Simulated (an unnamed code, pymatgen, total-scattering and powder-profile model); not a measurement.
## CdCu₂Si₂ from bulk to particle

```cif
data_sample
_cell_length_a 3.89354
_cell_length_b 3.89354
_cell_length_c 10.06755
_cell_angle_alpha 90.0000
_cell_angle_beta 90.0000
_cell_angle_gamma 90.0000
_space_group_name_H-M_alt 'I4/mmm'
_space_group_IT_number 139
loop_
_space_group_symop_operation_xyz
  'x,y,z'
  '-x,-y,-z'
  '-y,x,z'
  'y,-x,-z'
  '-x,-y,z'
  'x,y,-z'
  'y,-x,z'
  '-y,x,-z'
  'x,-y,-z'
  '-x,y,z'
  '-y,-x,-z'
  'y,x,z'
  '-x,y,-z'
  'x,-y,z'
  'y,x,-z'
  '-y,-x,z'
  'x+1/2,y+1/2,z+1/2'
  '-x+1/2,-y+1/2,-z+1/2'
  '-y+1/2,x+1/2,z+1/2'
  'y+1/2,-x+1/2,-z+1/2'
  '-x+1/2,-y+1/2,z+1/2'
  'x+1/2,y+1/2,-z+1/2'
  'y+1/2,-x+1/2,z+1/2'
  '-y+1/2,x+1/2,-z+1/2'
  'x+1/2,-y+1/2,-z+1/2'
  '-x+1/2,y+1/2,z+1/2'
  '-y+1/2,-x+1/2,-z+1/2'
  'y+1/2,x+1/2,z+1/2'
  '-x+1/2,y+1/2,-z+1/2'
  'x+1/2,-y+1/2,z+1/2'
  'y+1/2,x+1/2,-z+1/2'
  '-y+1/2,-x+1/2,z+1/2'
loop_
_atom_site_label
_atom_site_type_symbol
_atom_site_fract_x
_atom_site_fract_y
_atom_site_fract_z
_atom_site_occupancy
  Cd1 Cd 0.000000 0.000000 0.000000 1
  Cu1 Cu 0.500000 0.000000 0.250000 1
  Si1 Si 0.500000 0.500000 0.11473 1
```

The structure is made up (other elements in a known structure type) and was relaxed with DFT (PBEsol) in that symmetry; it need not be stable.

The strongest bulk X-ray lines for comparison, Q = 2π/d in Å⁻¹: 1.730 (101), 2.472 (103), 2.496 (004), 2.601 (112), 3.227 (200), 3.513 (105), 3.662 (211), 4.065 (213), 4.080 (204), 4.385 (116), 4.564 (220), 4.770 (215), 5.203 (224), 5.253 (312).

Particles are cut from the crystal about its first atom and not relaxed, so they need not be stoichiometric, and a nominal size takes in whole layers of atoms alone. The x-ray intensity is calculated by the Debye equation, I(Q) = Σ fi fj sin(Qr)/(Qr), with B = 0.59 Å², in vacuum. Maxima above Q = 0.8 Å⁻¹ and a tenth of the highest that stand out by 2 % of it or more (shoulders and weak bumps aren't listed), 20 at most, are given as Q in Å⁻¹ (height with the highest as 100, FWHM above the lower neighbouring dip in Å⁻¹, a dash where overlap or the end of the range hides it). Those well below the first Bragg line are fringes of the particle's shape; in small particles that line itself broadens and may shift down.

A sphere (diameter 10 Å), Cd5Cu8Si10, 23 atoms:

1.35 (47, -), 2.47 (100, 0.96), 4.14 (45, -), 6.32 (28, -).

A sphere (diameter 20 Å), Cd53Cu96Si124, 273 atoms:

0.93 (17, 0.18), 1.70 (18, -), 2.55 (100, 0.37), 3.25 (37, 0.44), 4.07 (28, -), 5.21 (26, -), 5.91 (15, -), 6.66 (17, -), 8.17 (12, 0.37).

A plate (diameter 32 Å, thickness along c 7 Å), Cd49Cu224Si104, 377 atoms:

1.17 (15, 0.27), 2.53 (100, 0.38), 3.24 (63, 0.20), 4.09 (27, -), 4.56 (32, -), 5.23 (37, 0.25), 6.44 (19, 0.28), 6.92 (16, -), 8.29 (12, -).

Another particle, a sphere, gives: 1.74 (19, 0.30), 2.55 (100, 0.33), 3.23 (33, 0.47), 4.06 (27, -), 4.48 (21, -), 5.22 (26, -), 5.92 (14, -), 6.66 (15, -), 8.16 (11, 0.38).

(Q (Å⁻¹), I per atom): (0.50, 2345), (0.69, 138), (0.88, 99), (1.07, 141), (1.26, 90), (1.48, 145), (1.68, 315), (1.87, 243), (2.06, 138), (2.25, 256), (2.44, 1349), (2.63, 1537), (2.82, 350), (3.01, 244), (3.20, 584), (3.42, 430), (3.61, 337), (3.80, 172), (3.99, 441), (4.19, 381), (4.38, 351), (4.57, 365), (4.76, 342), (4.95, 233), (5.14, 404), (5.36, 299), (5.55, 141), (5.74, 206), (5.93, 243), (6.12, 193), (6.31, 219), (6.51, 240), (6.70, 264), (6.89, 220), (7.08, 170), (7.30, 161), (7.49, 116), (7.68, 127), (7.87, 126), (8.06, 177), (8.25, 179), (8.44, 116), (8.63, 126), (8.82, 150), (9.02, 129), (9.24, 111), (9.43, 107), (9.62, 96), (9.81, 87), (10.00, 108)

**Question.** How large is it?

Scherrer's relation in Q reads D ≈ 2π × 0.9/ΔQ. The narrowest strong maximum with a readable width, at 2.55 Å⁻¹ with ΔQ = 0.33 Å⁻¹, gives 17 Å. That is rough: merged lines widen a maximum, a width read above overlapping tails runs narrow, and for a sphere the mean column length is 3/4 of the diameter; in other shapes each line measures the size along its own normal. The particle was a sphere (diameter 24 Å), Cd95Cu168Si188, 451 atoms.

Small-angle scattering of one of these particles (intensity per atom):

```
Q (Å⁻¹)         I
  0.020  1.81e+05
  0.024  1.81e+05
  0.029   1.8e+05
  0.036  1.78e+05
  0.043  1.76e+05
  0.053  1.73e+05
  0.064  1.69e+05
  0.078  1.62e+05
  0.094  1.53e+05
  0.115  1.41e+05
  0.139  1.24e+05
  0.169  1.02e+05
  0.205  7.58e+04
  0.249  4.76e+04
  0.303  2.22e+04
  0.367  5.39e+03
  0.446      41.5
  0.542  1.08e+03
  0.658       814
  0.798      29.3
  0.969       225
  1.177       106
  1.429      97.1
```

Q: What do the Guinier range and the first minimum give?

ln I against Q² below Q Rg ≈ 1.1 gives Rg = 7.8 Å (from the coordinates, 7.6 Å). A uniform sphere has Rg = √(3/5) R, so R ≈ 10.1 Å, and its first minimum at QR = 4.49; the minimum of the full curve, at 0.454 Å⁻¹, gives R ≈ 9.9 Å. It is the sphere (diameter 20 Å).

Wall times in the study that this comes from, which may hold more runs than are used here (CdCu2Si2), all on 4 threads of Arm Neoverse V1, shared host:

| program | run | level | atoms | k-mesh | cutoff | wall time |
| --- | --- | --- | --- | --- | --- | --- |
| pymatgen | X-ray powder pattern | – | – | – | – | 1.5 s |
| unnamed code | cell relaxation | PBEsol, spin-polarised | 5 | 9×9×9 | 420 eV | 67 s |

[Logs are printed without paths, hosts, clocks, repeated set-up lines and the standing remarks that a program may print on its own settings, such as how far it seeks lower states.]

[A formula made up here can match a known compound.]
